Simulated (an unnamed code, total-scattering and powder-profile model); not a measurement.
## Reading a pair distribution function

The sample is crystalline CdFe2Bi2. G(r) = 4πr[ρ(r) − ρ₀] is calculated in real space: each pair gives a Gaussian of variance (Ui + Uj)(1 − δ₂/r² + Qbroad²r²) and weight bi bj/⟨b⟩², damped by exp(−(Qdamp r)²/2) and cut at Qmax. Settings: X-ray weights (bi = Z), Uiso Bi 0.009, Cd 0.0104, Fe 0.012 Å², Qmax 25 Å⁻¹, Qdamp 0.06 Å⁻¹, Qbroad 0.02 Å⁻¹, δ₂ 0 Å², r up to 12.0 Å.

```csv
r (Å),G (Å⁻²)
1.00,-0.54
1.20,-0.65
1.40,-0.75
1.60,-0.86
1.80,-0.96
2.00,-1.06
2.20,-1.07
2.40,-0.85
2.60,-0.14
2.80,0.91
3.00,-0.73
3.20,-1.04
3.40,2.84
3.60,4.19
3.80,-0.38
4.00,-2.00
4.20,-1.57
4.40,0.41
4.60,-0.38
4.80,0.38
5.00,2.37
5.20,-0.39
5.40,-1.65
5.60,-1.48
5.80,-1.78
6.00,0.72
6.20,2.06
6.40,-0.36
6.60,-1.09
6.80,-0.33
7.00,2.50
7.20,0.35
7.40,-1.12
7.60,0.74
7.80,3.62
8.00,-0.89
8.20,-3.16
8.40,-1.13
8.60,0.64
8.80,-0.65
9.00,-0.97
9.20,-0.22
9.40,-0.34
9.60,-0.82
9.80,2.71
10.00,1.75
10.20,-1.50
10.40,1.68
10.60,-0.31
10.80,-1.53
11.00,2.69
11.20,1.66
11.40,-1.74
11.60,-2.45
11.80,-2.24
12.00,-0.37
```

**Question.** Assign the peaks at low r and give the coordination.

| maximum (Å) | G (Å⁻²) | heaviest pairs near it |
| --- | --- | --- |
| 2.78 | 0.9 | Bi–Fe 2.792 Å, 4 per Bi on average |
| 3.53 | 4.8 | Bi–Cd 3.610 Å, 4 per Bi on average; Bi–Bi 3.472 Å, 4 per Bi on average |

Weights bi bj/⟨b⟩² an atom pair: Bi–Bi 2.43, Bi–Cd 1.41, Bi–Fe 0.76, Cd–Cd 0.81, Cd–Fe 0.44, Fe–Fe 0.24.

Further pairs under 3.3 Å, not among the heaviest above: Fe–Fe 2.455 Å, 4 per Fe.

Below the shortest distance G follows −4πρ₀r with ρ₀ = 0.0429 Å⁻³, a slope of -0.539 Å⁻³. The cut at Qmax adds ripples of period 2π/Qmax = 0.25 Å.

The structure:

Space group I4/mmm (no. 139), a = 3.4724 Å, c = 19.3347 Å.

| site | atom | x | y | z |
| --- | --- | --- | --- | --- |
| 4e | Bi | 1/2 | 1/2 | 0.1369 |
| 2a | Cd | 0 | 0 | 0 |
| 4d | Fe | 0 | 1/2 | 1/4 |

A made-up structure: cell and coordinates come from a PBE relaxation of a made-up starting structure.

The run (unnamed code, cell relaxation, PBE, spin-polarised, CdFe2Bi2, 5 atoms, k-mesh 9×9×9, cutoff 420 eV) took 5.4 min on 4 threads of Arm Neoverse V2, shared host.

[Logs are printed without paths, hosts, clocks, repeated set-up lines and the standing remarks that a program may print on its own settings, such as how far it seeks lower states.]

[A formula made up here can match a known compound.]
